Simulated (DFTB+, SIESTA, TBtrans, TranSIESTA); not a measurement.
# Green-function transport: biphenyldithiolate between two C chains (relaxed at zero bias, lead layers held)

Aim: how much does the transmission of biphenyldithiolate between two C chains (relaxed at zero bias, lead layers held) hang on the level of theory, and what does each level cost? The current runs along the third cell vector; the first and last atoms are layers of the leads.

Main program and level: SIESTA 5.4.2, TranSIESTA 5.4.2, TBtrans 5.4.2, DFTB+ 25.1 with libNEGF and DFTB+ 25.1; PBE, numerical atomic orbitals (DZP), PseudoDojo norm-conserving files converted to PSML; other levels are named step by step, in the first sound run; inputs show where later runs differ.

## Step 1: The starting structure

The cell holds 38 atoms: 28 C, 2 S and 8 H. Its edges and angles: a = 11.839 Å, b = 9.793 Å, c = 32.298 Å, α = 90.0°, β = 90.0°, γ = 90.0°. Regions: left electrode layer, 6 atoms (6 C); scattering region, 26 atoms (16 C, 2 S and 8 H); right electrode layer, 6 atoms (6 C). Vacuum lies along a and b. The structure's axis is c.

## Step 2: Relaxation with the leads held

Contact distances set the coupling to the leads, so they are relaxed before any transport step; the lead layers are held so that they stay copies of the electrode cell.

The input, RELAX.fdf:

```
SystemLabel RELAX
NumberOfAtoms 38
NumberOfSpecies 3
%block ChemicalSpeciesLabel
  1 6 C
  2 16 S
  3 1 H
%endblock ChemicalSpeciesLabel
LatticeConstant 1.0 Ang
%block LatticeVectors
  11.838999 0.000000 0.000000
  0.000000 9.792978 0.000000
  0.000000 0.000000 32.298288
%endblock LatticeVectors
AtomicCoordinatesFormat Ang
%block AtomicCoordinatesAndAtomicSpecies
  5.919500 4.896489 0.640000 1
  5.919500 4.896489 1.920000 1
  5.919500 4.896489 3.200000 1
  5.919500 4.896489 4.480000 1
  5.919500 4.896489 5.760000 1
  5.919500 4.896489 7.040000 1
  5.919500 4.896489 8.320000 1
  5.919500 4.896489 9.600000 1
  4.748536 4.895666 10.900516 2
  5.045743 4.722230 12.645182 1
  6.886910 5.858394 12.645456 3
  3.250000 3.572764 12.996753 3
  6.171747 5.294182 13.238642 1
  4.136285 4.022360 13.438562 1
  6.390577 5.156548 14.614247 1
  4.356726 3.886877 14.813843 1
  7.270967 5.621740 15.054022 3
  3.637693 3.323890 15.406103 3
  5.487881 4.450343 15.425662 1
  7.710381 3.479315 16.676943 3
  5.718770 4.308440 16.872371 1
  6.928524 3.794126 17.365591 1
  3.786586 5.090304 17.460055 3
  4.735190 4.680925 17.802851 1
  7.148579 3.658356 18.740919 1
  8.094631 3.250000 19.088853 3
  4.953567 4.547475 19.178935 1
  6.164081 4.040187 19.652749 1
  4.166161 4.842210 19.867970 3
  6.453752 3.854854 21.397492 2
  5.919500 4.896489 22.698288 1
  5.919500 4.896489 23.978288 1
  5.919500 4.896489 25.258288 1
  5.919500 4.896489 26.538288 1
  5.919500 4.896489 27.818288 1
  5.919500 4.896489 29.098288 1
  5.919500 4.896489 30.378288 1
  5.919500 4.896489 31.658288 1
%endblock AtomicCoordinatesAndAtomicSpecies
XC.Functional GGA
XC.Authors PBE
PAO.BasisSize DZP
PAO.EnergyShift 0.01 Ry
PAO.SplitNorm 0.15
Mesh.Cutoff 250 Ry
ElectronicTemperature 800 K
Spin non-polarized
MaxSCFIterations 100
SCF.MustConverge false
SCF.DM.Tolerance 0.0002
SCF.H.Tolerance 0.002 eV
SCF.Mixer.Method Pulay
SCF.Mixer.Weight 0.1
SCF.Mixer.History 10
WriteMullikenPop 1
%block kgrid.MonkhorstPack
  1 0 0 0.0
  0 1 0 0.0
  0 0 3 0.0
%endblock kgrid.MonkhorstPack
MD.TypeOfRun Broyden
MD.Steps 40
MD.MaxForceTol 0.05 eV/Ang
MD.MaxDispl 0.15 Ang
Geometry.Must.Converge false
WriteForces true
WriteMDXmol true
%block Geometry.Constraints
  atom [1 -- 6]
  atom [33 -- 38]
%endblock Geometry.Constraints
```

The run is started by

```bash
$ OMP_NUM_THREADS=1 mpirun -n 2 siesta RELAX.fdf > relax.out
```

The program printed:

```text
[set-up: chosen lines alone; mixer, timer, moment and ruler lines and repeats of a warning are left out throughout]
                           *  WELCOME TO SIESTA  *
reinit: Reading from file RELAX.fdf
reinit: System Label: RELAX
%block PAO.Basis                 # Define Basis set
# WARNING: This information might be incomplete!
C                     2                    # Species label, number of l-shells
 n=2   0   2                         # n, l, Nzeta
   4.484      3.048
   1.000      1.000
 n=2   1   2 P   1                   # n, l, Nzeta, Polarization, NzetaPol
   5.436      3.692
   1.000      1.000
S                     2                    # Species label, number of l-shells
 n=3   0   2                         # n, l, Nzeta
   4.449      3.085
   1.000      1.000
 n=3   1   2 P   1                   # n, l, Nzeta, Polarization, NzetaPol
   5.501      3.851
   1.000      1.000
H                     1                    # Species label, number of l-shells
 n=1   0   2 P   1                   # n, l, Nzeta, Polarization, NzetaPol
   5.233      3.529
   1.000      1.000
%endblock PAO.Basis
siesta: System type = chain
initatomlists: Number of atoms, orbitals, and projectors:     38   430   300
redata: Spin configuration                          = none
redata: Mesh Cutoff                                 =   250.0000 Ry
redata: Max. number of SCF Iter                     =      100
Total number of electrons:   132.000000
siesta: k-grid: Number of k-points = 2
  [ 1 -- 6 ]
  [ 33 -- 38 ]
                        Begin Broyden opt. move =      0
Attempting to read DM from file... Failed...
InitMesh: MESH = 120 x 96 x 320 = 3686400
InitMesh: Mesh cutoff (required, used) =   250.000   265.592 Ry
[...]
iscf     Eharris(eV)        E_KS(eV)     FreeEng(eV)     dDmax    Ef(eV) dHmax(eV)
   scf:    1    -5261.111085    -5264.945500    -5264.973683  1.932702 -5.715532 11.540103
   scf:    2    -5284.328165    -5278.971629    -5278.978944  0.307904 -5.451683  5.287103
   scf:    3    -5282.203062    -5280.697931    -5280.704448  0.029494 -5.283593  3.736085
   scf:    4    -5283.658415    -5282.751946    -5282.757993  0.068483 -4.716571  1.614239
   scf:    5    -5283.152770    -5283.003473    -5283.010295  0.031891 -4.452506  1.103852
   scf:    6    -5283.128158    -5283.097890    -5283.105635  0.022965 -4.330116  0.341688
   scf:    7    -5283.125471    -5283.115576    -5283.123350  0.004860 -4.299794  0.124286
   scf:    8    -5283.120176    -5283.118171    -5283.125943  0.001048 -4.292811  0.093456
   scf:    9    -5283.120870    -5283.119724    -5283.127512  0.001109 -4.287263  0.053725
   scf:   10    -5283.120165    -5283.120058    -5283.127835  0.000998 -4.290102  0.042421
   scf:   11    -5283.120614    -5283.120392    -5283.128204  0.001146 -4.291416  0.012987
   scf:   12    -5283.120401    -5283.120408    -5283.128248  0.000527 -4.292460  0.005731
[... 81 or more further cycles, with the geometry moves between them ...]
   scf:    3    -5284.495545    -5284.494899    -5284.500199  0.003055 -4.314945  0.007994
   scf:    4    -5284.494905    -5284.494904    -5284.500204  0.000053 -4.314682  0.001419
SCF Convergence by DM+H criterion
max |DM_out - DM_in|         :     0.0000530551
max |H_out - H_in|      (eV) :     0.0014188207
SCF cycle converged after 4 iterations
[...]
siesta: E_KS(eV) =            -5284.4949
[...]
Max    0.056961    constrained
[...]
Begin Broyden opt. move =     26
[...]
InitMesh: MESH = 120 x 96 x 320 = 3686400
InitMesh: Mesh cutoff (required, used) =   250.000   265.592 Ry
[...]
iscf     Eharris(eV)        E_KS(eV)     FreeEng(eV)     dDmax    Ef(eV) dHmax(eV)
   scf:    1    -5284.495091    -5284.498482    -5284.503683  0.023726 -4.315547  0.045372
   scf:    2    -5284.477006    -5284.491734    -5284.496866  0.004279 -4.307856  0.328239
   scf:    3    -5284.499349    -5284.498655    -5284.503847  0.003762 -4.314355  0.009678
   scf:    4    -5284.498667    -5284.498662    -5284.503853  0.000061 -4.314082  0.002652
   scf:    5    -5284.498666    -5284.498664    -5284.503855  0.000033 -4.313945  0.001410
SCF Convergence by DM+H criterion
max |DM_out - DM_in|         :     0.0000333755
max |H_out - H_in|      (eV) :     0.0014102171
SCF cycle converged after 5 iterations
[...]
siesta: E_KS(eV) =            -5284.4987
[...]
Max    0.051879    constrained
[...]
Begin Broyden opt. move =     27
[...]
InitMesh: MESH = 120 x 96 x 320 = 3686400
InitMesh: Mesh cutoff (required, used) =   250.000   265.592 Ry
[...]
iscf     Eharris(eV)        E_KS(eV)     FreeEng(eV)     dDmax    Ef(eV) dHmax(eV)
   scf:    1    -5284.501977    -5284.501756    -5284.506831  0.065647 -4.314464  0.056888
   scf:    2    -5284.472376    -5284.492457    -5284.497480  0.005020 -4.308738  0.424646
   scf:    3    -5284.502862    -5284.501941    -5284.507011  0.004488 -4.313697  0.005593
   scf:    4    -5284.501949    -5284.501946    -5284.507016  0.000049 -4.313582  0.003078
   scf:    5    -5284.501948    -5284.501947    -5284.507018  0.000042 -4.313471  0.001227
SCF Convergence by DM+H criterion
max |DM_out - DM_in|         :     0.0000418749
max |H_out - H_in|      (eV) :     0.0012274559
SCF cycle converged after 5 iterations
[...]
siesta: E_KS(eV) =            -5284.5019
[...]
Max    0.045879    constrained
[...]
outcoor: Relaxed atomic coordinates (Ang):
[...]
siesta: Final energy (eV):
siesta:  Band Struct. =   -1660.413563
siesta:       Kinetic =    3389.867703
siesta:       Hartree =    9565.110906
siesta:         Edftu =       0.000000
siesta:       Eso     =       0.000000
siesta:    Ext. field =       0.000000
siesta:         Exch. =   -1696.342143
siesta:         Corr. =    -156.248129
siesta:     Bulk bias =       0.000000
siesta:   Exch.-corr. =   -1852.590272
siesta:  Ion-electron =  -22170.692651
siesta:       Ion-ion =    5783.802366
siesta:       Ekinion =       0.000000
siesta: D3 dispersion =       0.000000
siesta:         Total =   -5284.501947
siesta:         Fermi =      -4.313471
[...]
WARNING: BASIS_ENTHALPY and BASIS_HARRIS_ENTHALPY files are deprecated. They will be removed in future releases.
[...]
Job completed
Job completed
```

It took 7 min on 2 MPI ranks of AMD EPYC 9R14 (Zen 4), shared host; peak memory 0.91 GiB.

The steps of the relaxation (22 of 27):

| step | energy less that of the first step (eV) |
| --- | --- |
| 1 | 0.0000 |
| 2 | -0.6652 |
| 3 | -0.8003 |
| 5 | -1.0247 |
| 6 | -1.0781 |
| 7 | -1.1116 |
| 8 | -1.1753 |
| 10 | -1.2439 |
| 11 | -1.2870 |
| 12 | -1.3051 |
| 13 | -1.3221 |
| 15 | -1.3390 |
| 16 | -1.3449 |
| 17 | -1.3494 |
| 18 | -1.3514 |
| 20 | -1.3561 |
| 21 | -1.3587 |
| 22 | -1.3613 |
| 23 | -1.3652 |
| 25 | -1.3722 |
| 26 | -1.3745 |
| 27 | -1.3783 |

The atoms that moved most (Å):

| atom | dx | dy | dz | length |
| --- | --- | --- | --- | --- |
| C31 | 0.084 | -0.283 | -0.056 | 0.300 |
| S9 | -0.251 | -0.158 | -0.039 | 0.299 |
| C8 | -0.265 | -0.001 | 0.059 | 0.272 |
| S30 | 0.114 | -0.243 | 0.023 | 0.269 |
| C32 | 0.043 | -0.160 | -0.052 | 0.174 |
| C7 | -0.149 | 0.005 | 0.053 | 0.158 |
| H11 | 0.104 | -0.039 | -0.094 | 0.145 |
| H29 | -0.046 | 0.077 | 0.078 | 0.119 |

The relaxed structure:

```xyz
38
Lattice="11.8390 0.0000 0.0000 0.0000 9.7930 0.0000 0.0000 0.0000 32.2983" Properties=species:S:1:pos:R:3
C     5.9195    4.8965    0.6400
C     5.9195    4.8965    1.9200
C     5.9195    4.8965    3.2000
C     5.9195    4.8965    4.4800
C     5.9195    4.8965    5.7600
C     5.9195    4.8965    7.0400
C     5.7706    4.9013    8.3733
C     5.6545    4.8950    9.6595
S     4.4976    4.7379   10.8620
C     5.1094    4.6800   12.5579
H     6.9907    5.8194   12.5519
H     3.2770    3.5388   12.9223
C     6.2522    5.2625   13.1642
C     4.1658    4.0126   13.3900
C     6.4400    5.1451   14.5648
C     4.3523    3.9249   14.7837
H     7.3293    5.6212   15.0287
H     3.6118    3.3650   15.3913
C     5.5013    4.4823   15.4100
H     7.7291    3.5092   16.7129
C     5.7169    4.3587   16.8961
C     6.9396    3.8500   17.4144
H     3.7494    5.1289   17.4744
C     4.7171    4.7299   17.8440
C     7.1558    3.7319   18.8036
H     8.1151    3.3163   19.1770
C     4.9232    4.6206   19.2412
C     6.1559    4.1224   19.7377
H     4.1205    4.9193   19.9461
S     6.5680    3.6123   21.4206
C     6.0031    4.6135   22.6419
C     5.9629    4.7366   23.9262
C     5.9195    4.8965   25.2583
C     5.9195    4.8965   26.5383
C     5.9195    4.8965   27.8183
C     5.9195    4.8965   29.0983
C     5.9195    4.8965   30.3783
C     5.9195    4.8965   31.6583
```

This step gave:

- free energy: -5284.5070 eV
- Fermi energy: -4.313 eV
- orbitals: 430
- largest force component on a free atom: 0.04588 eV/Å
- geometry steps: 28

The path lists 27 of the run's 28 geometries; the energy of the last one is missing from the table. From the first geometry to the last the energy changes by -1.38 eV.

## Step 3: One principal layer of the lead

This step: PBE, numerical atomic orbitals (DZP), PseudoDojo norm-conserving files converted to PSML; periodic bulk run (SIESTA 5.4.2).

System of this step: principal layer of the lead. The cell holds 6 atoms: 6 C. Its edges and angles: a = 11.839 Å, b = 9.793 Å, c = 7.680 Å, α = 90.0°, β = 90.0°, γ = 90.0°. Vacuum lies along a and b. The structure's axis is c.

First the electrode alone: a periodic run of one principal layer, saved for the self-energies. Its Fermi level is the reference for all that follows.

The input, ELEC.fdf:

```
SystemLabel ELEC
NumberOfAtoms 6
NumberOfSpecies 3
%block ChemicalSpeciesLabel
  1 6 C
  2 16 S
  3 1 H
%endblock ChemicalSpeciesLabel
LatticeConstant 1.0 Ang
%block LatticeVectors
  11.838999 0.000000 0.000000
  0.000000 9.792978 0.000000
  0.000000 0.000000 7.680000
%endblock LatticeVectors
AtomicCoordinatesFormat Ang
%block AtomicCoordinatesAndAtomicSpecies
  5.919500 4.896489 0.640000 1
  5.919500 4.896489 1.920000 1
  5.919500 4.896489 3.200000 1
  5.919500 4.896489 4.480000 1
  5.919500 4.896489 5.760000 1
  5.919500 4.896489 7.040000 1
%endblock AtomicCoordinatesAndAtomicSpecies
XC.Functional GGA
XC.Authors PBE
PAO.BasisSize DZP
PAO.EnergyShift 0.01 Ry
PAO.SplitNorm 0.15
Mesh.Cutoff 250 Ry
ElectronicTemperature 300 K
Spin non-polarized
MaxSCFIterations 200
SCF.MustConverge true
SCF.DM.Tolerance 0.0001
SCF.H.Tolerance 0.001 eV
SCF.Mixer.Method Pulay
SCF.Mixer.Weight 0.1
SCF.Mixer.History 10
WriteMullikenPop 1
%block kgrid.MonkhorstPack
  1 0 0 0.0
  0 1 0 0.0
  0 0 40 0.0
%endblock kgrid.MonkhorstPack
Diag.ParallelOverK true
TS.HS.Save true
TS.DE.Save true
```

The run is started by

```bash
$ OMP_NUM_THREADS=1 mpirun -n 2 siesta ELEC.fdf > dzp.lead.out
```

The program printed:

```text
[set-up: chosen lines alone; mixer, timer, moment and ruler lines and repeats of a warning are left out throughout]
                           *  WELCOME TO SIESTA  *
reinit: Reading from file ELEC.fdf
reinit: System Label: ELEC
%block PAO.Basis                 # Define Basis set
# WARNING: This information might be incomplete!
C                     2                    # Species label, number of l-shells
 n=2   0   2                         # n, l, Nzeta
   4.484      3.048
   1.000      1.000
 n=2   1   2 P   1                   # n, l, Nzeta, Polarization, NzetaPol
   5.436      3.692
   1.000      1.000
S                     2                    # Species label, number of l-shells
 n=3   0   2                         # n, l, Nzeta
   4.449      3.085
   1.000      1.000
 n=3   1   2 P   1                   # n, l, Nzeta, Polarization, NzetaPol
   5.501      3.851
   1.000      1.000
H                     1                    # Species label, number of l-shells
 n=1   0   2 P   1                   # n, l, Nzeta, Polarization, NzetaPol
   5.233      3.529
   1.000      1.000
%endblock PAO.Basis
siesta: System type = chain
initatomlists: Number of atoms, orbitals, and projectors:      6    78    48
redata: Spin configuration                          = none
redata: Mesh Cutoff                                 =   250.0000 Ry
redata: Max. number of SCF Iter                     =      200
Total number of electrons:    24.000000
siesta: k-grid: Number of k-points = 21
Attempting to read DM from file... Failed...
InitMesh: MESH = 120 x 96 x 80 = 921600
InitMesh: Mesh cutoff (required, used) =   250.000   265.592 Ry
[...]
iscf     Eharris(eV)        E_KS(eV)     FreeEng(eV)     dDmax    Ef(eV) dHmax(eV)
   scf:    1     -981.217869     -973.692759     -973.696444  1.930712 -6.344986  3.837486
   scf:    2     -973.997883     -973.847377     -973.851061  0.010754 -6.101017  3.261475
   scf:    3     -974.534927     -974.262681     -974.266361  0.067547 -4.756336  0.082522
   scf:    4     -974.116375     -974.200612     -974.204295  0.031293 -5.414041  1.289317
   scf:    5     -974.304390     -974.263107     -974.266788  0.028335 -4.833192  0.020271
mix: Pulay -- inversion failed, > SVD [rank/size] 2 / 4
   scf:    6     -974.263128     -974.263120     -974.266801  0.000472 -4.823554  0.000456
   scf:    7     -974.263121     -974.263121     -974.266801  0.000014 -4.823598  0.000467
SCF Convergence by DM+H criterion
max |DM_out - DM_in|         :     0.0000138529
max |H_out - H_in|      (eV) :     0.0004668086
SCF cycle converged after 7 iterations
[...]
siesta: E_KS(eV) =             -974.2631
[...]
Max    0.004601    constrained
[...]
siesta: Final energy (eV):
siesta:  Band Struct. =    -314.326909
siesta:       Kinetic =     656.701499
siesta:       Hartree =    1479.277819
siesta:         Edftu =       0.000000
siesta:       Eso     =       0.000000
siesta:    Ext. field =       0.000000
siesta:         Exch. =    -314.770076
siesta:         Corr. =     -28.551782
siesta:     Bulk bias =       0.000000
siesta:   Exch.-corr. =    -343.321858
siesta:  Ion-electron =   -3556.026355
siesta:       Ion-ion =     789.105775
siesta:       Ekinion =       0.000000
siesta: D3 dispersion =       0.000000
siesta:         Total =    -974.263121
siesta:         Fermi =      -4.823598
[...]
WARNING: BASIS_ENTHALPY and BASIS_HARRIS_ENTHALPY files are deprecated. They will be removed in future releases.
[...]
Mulliken Atomic Populations:
Atom #   charge [q] valence [e]  Species
     1     0.000024    3.999976  C
     2    -0.000048    4.000048  C
     3     0.000024    3.999976  C
     4     0.000024    3.999976  C
     5    -0.000048    4.000048  C
     6     0.000024    3.999976  C
--------------------
 Total     0.000000
[...]
Job completed
Job completed
```

Wall time 4.7 s (2 MPI ranks); peak memory 0.44 GiB.

This step gave:

```
free energy                                    : -974.2668 eV
Fermi energy                                   : -4.824 eV
orbitals                                       : 78
largest coupling past the next principal layer : 0 eV
```

SIESTA lists orbital radii in bohr. The longest on the lead's atoms, 5.44 bohr, is 2.88 Å, so two such orbitals overlap up to 5.75 Å; the nearest atoms of layers two apart are 8.96 Å apart. The projectors of the pseudopotentials let the Hamiltonian reach a little farther than the overlap.

The open system couples each principal layer to its neighbours alone. The stored Hamiltonian has no element past the next layer.

(Continued in part 2 of 6.)

[Logs are printed without paths, hosts, clocks, repeated set-up lines and the standing remarks that a program may print on its own settings, such as how far it seeks lower states.]

[Hosts, paths, dates, database ids (printed as entryN), source tags and the programs' standing remarks are cut or masked in the printed files.]

[The hand estimate by Mott's formula is printed only where it lies within 25 % of the full integral.]
